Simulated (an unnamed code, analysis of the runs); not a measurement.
# Scatterers in a linear Na chain, part 3 of 3

Which defect blocks the current most, and in which spin?

unnamed code; DFT PBE, plane waves, PAW; relaxation of a chain's period (the session's first sound run).

So far, conductance of the junction (G₀): step 5 (transmission between the leads, 14 atoms, spin collinear, defect CN placed at …) 2.4e-4; step 8 (the open system, 13 atoms, spin none, defect S placed at the side, top site) 0.386.

### Step 9. Landauer integrals, 13 atoms (continued)

T(E) held rigid; rough near sharp steps of T(E). Table of thermopower at 300 K by shift of the leads' level:

shift of the leads' level (eV), thermopower at 300 K (μV/K) and a bar from the least value:
```
   -0.700       -123 
   -0.650       -113 ##
   -0.550        -87 #######
   -0.500        -74 ##########
   -0.450        -62 ############
   -0.400        -53 ##############
   -0.300        -38 #################
   -0.250        -30 ##################
   -0.200        -23 ####################
   -0.150        -16 #####################
   -0.050         -5 #######################
    0.000         -2 ########################
    0.050         -1 ########################
    0.150         -4 ########################
    0.200         -7 #######################
    0.250        -10 ######################
    0.300        -13 ######################
    0.400        -17 #####################
    0.450        -17 #####################
    0.500        -15 #####################
    0.550        -13 ######################
    0.650         -7 #######################
    0.700         -4 #######################
    0.750         -2 ########################
    0.800          0 ########################
    0.900          2 #########################
    0.950          2 #########################
    1.000          3 #########################
    1.100          4 #########################
    1.150          5 #########################
    1.200          6 #########################
    1.250          7 ##########################
    1.350         11 ###########################
    1.400         14 ###########################
    1.450         17 ############################
    1.500         20 ############################
    1.600         26 #############################
    1.650         29 ##############################
```

The two levels move by half the bias each and T(E) is held rigid. The current from the zero-bias T(E) by bias:

| bias (V) | current from the zero-bias T(E) (μA) |
| --- | --- |
| 0.000 | 0 |
| 0.100 | 2.98 |
| 0.200 | 5.93 |
| 0.300 | 8.80 |
| 0.400 | 11.6 |
| 0.500 | 14.2 |
| 0.600 | 16.8 |
| 0.700 | 19.4 |
| 0.800 | 22.0 |
| 0.900 | 24.7 |
| 1.000 | 27.6 |
| 1.100 | 30.7 |
| 1.200 | 34.0 |
| 1.300 | 37.6 |
| 1.400 | 41.3 |
| 1.500 | 45.1 |
| 1.600 | 49.0 |
| 1.700 | 52.8 |
| 1.800 | 56.6 |
| 1.900 | 60.4 |
| 2.000 | 64.1 |

The thermopower is -2.33 μV/K. The Lorenz ratio is 0.98, where the Wiedemann-Franz law gives 1. Moving the level by up to 0.1 eV either way gives -9.9 to -1.3 μV/K.

### Step 10. The same system on other settings

This step: DFT PBE, plane waves, PAW; transmission of a junction in a chain; changed: output.transmission.e_range = [-0.02, 0.02], output.transmission.de = 0.01, scf.max_iter = 50 (unnamed code).

System of this step: linear Na chain, CN placed at the side, bridge site. The cell holds 14 atoms: 12 Na, 1 C and 1 N. Its edges and angles: a = 7.500 Å, b = 7.500 Å, c = 40.435 Å, α = 90.0°, β = 90.0°, γ = 90.0°. Regions: held atoms, 7 atoms (7 Na); free atoms, 7 atoms (5 Na, 1 C and 1 N). Vacuum lies along a and b. The structure's axis is c.

The input of the transmission run (CN placed at the side, bridge site) is made doubtful on purpose.

Input file input.yaml:

```yaml
crystal:
  lattice:
    - [7.5, 0.0, 0.0]
    - [0.0, 7.5, 0.0]
    - [0.0, 0.0, 40.4353613881]
  atoms:
    - { symbol: Na, position: [0.5, 0.5, 0.0] }
    - { symbol: Na, position: [0.5, 0.5, 0.083333333] }
    - { symbol: Na, position: [0.5, 0.5, 0.166666667] }
    - { symbol: Na, position: [0.5, 0.5, 0.25] }
    - { symbol: Na, position: [0.5, 0.5796192755, 0.3453104952], spin: 0.15 }
    - { symbol: Na, position: [0.5, 0.1259247133, 0.3887363522] }
    - { symbol: Na, position: [0.5, 0.5491996291, 0.4515105746] }
    - { symbol: Na, position: [0.5, 0.4996160497, 0.5957167758] }
    - { symbol: Na, position: [0.5, 0.2358986089, 0.6743359261], spin: 0.08 }
    - { symbol: Na, position: [0.5, 0.5, 0.75] }
    - { symbol: Na, position: [0.5, 0.5, 0.833333333] }
    - { symbol: Na, position: [0.5, 0.5, 0.916666667] }
    - { symbol: C, position: [0.5, 0.5446271213, 0.5109828285] }
    - { symbol: "N", position: [0.5, 0.5355648611, 0.5399315153] }
magnetization:
  spin_polarized: true
kpoints:
  mp_grid: { grid: [1, 1, 3] }
scf:
  occupations: { method: fermi_dirac, width: 0.05 }
  max_iter: 50
hamiltonian:
  xc: pbe
output:
  transmission:
    e_range: [-0.02, 0.02]
    de: 0.01
    kmesh: [1, 1]
    reduced_basis: true
    leads: [[11, 0]]
  dos: { projected: true, e_range: [-4, 3] }
  write_potential: true
  write_density: true
  volumetric_format: npy
```

On the command line:

```bash
dft run input.yaml --threads 4 --pin off --max-ram 8192MiB --backend cpu --events-out ev --progress --plain --runs-dir out
```

Wall time 77 s (4 threads of Intel Xeon Platinum 8259CL at 2.50GHz (Skylake/Cascade Lake), shared host); peak memory 3.2 GiB; 4.1 min of CPU time.

Residual by cycle:

cycle, log10 residual and a bar from the least value:
```
        1        2.1 ##############################
        5        0.5 #########################
        9       -1.1 #####################
       12       -2.4 #################
       16       -4.5 ###########
       20       -4.4 ###########
       24       -6.2 ######
       28       -5.0 ##########
       32       -3.4 ##############
       35       -4.5 ###########
       39       -6.5 #####
       43       -8.4
```

The run finished. A setting was moved off its sound value on purpose, so it serves as a test and not as the result.

The fault put into the input: a range too narrow for a conductance (output.transmission.e_range = [-0.02, 0.02] and output.transmission.de = 0.01).

### Step 11. What came out

| Property | Result |
| --- | --- |
| conductance of the perfect wire | 1.000 G₀ |
| conductance, CN placed at the side, bridge site | 2.4e-4 G₀ |
| thermopower, CN placed at the side, bridge site | 5.28 μV/K |
| spin polarisation of T at the Fermi level, CN placed at the side, bridge site | 23.7 % |
| conductance, S placed at the side, top site | 0.386 G₀ |
| thermopower, S placed at the side, top site | -2.33 μV/K |

What this shows: The lowest conductance comes with CN placed at the side, bridge site (2.4e-4 G₀) and the highest with S placed at the side, top site (0.386 G₀). With CN placed at the side, bridge site, 0 % of the conductance of that run's own lead (1.000 G₀) is left, so it blocks most of the current. With S placed at the side, top site, 39 % of the conductance of that run's own lead (1.000 G₀) is left. Transport is coherent and elastic here: the atoms are frozen, so scattering by vibrations plays no part. With CN placed at the side, bridge site and S placed at the side, top site several atoms of the wire itself moved far in the relaxation, so the changed stretch between the held leads may scatter as well as the defect. Adsorbates are named by the site where they were placed; the distances after each relaxation show where they ended. No search over magnetic orders was made; another may lie lower. In 3 runs the program finds the step of the lead's Hamiltonian too large, so longer leads may change the transmission. The box is narrow for bonds this long, so the chain feels its sideways images. One term of the program's error estimate for a conductance, of a junction or of the perfect wire, reaches 36 % in this session. The adsorbed S moved by 2.6 Å in the relaxation, so the site named is where it was put. The program marked the mesh across the current as unconverged (a run): one point across may be too few, as where atoms come near their images or a face has no vacuum. The lead's cell of one atom keeps the chain straight and evenly spaced; a zigzag or dimerised form may lie lower.

[Logs are printed without paths, hosts, clocks, repeated set-up lines and the standing remarks that a program may print on its own settings, such as how far it seeks lower states.]

[Hosts, paths, dates, database ids (printed as entryN), source tags and the programs' standing remarks are cut or masked in the printed files.]
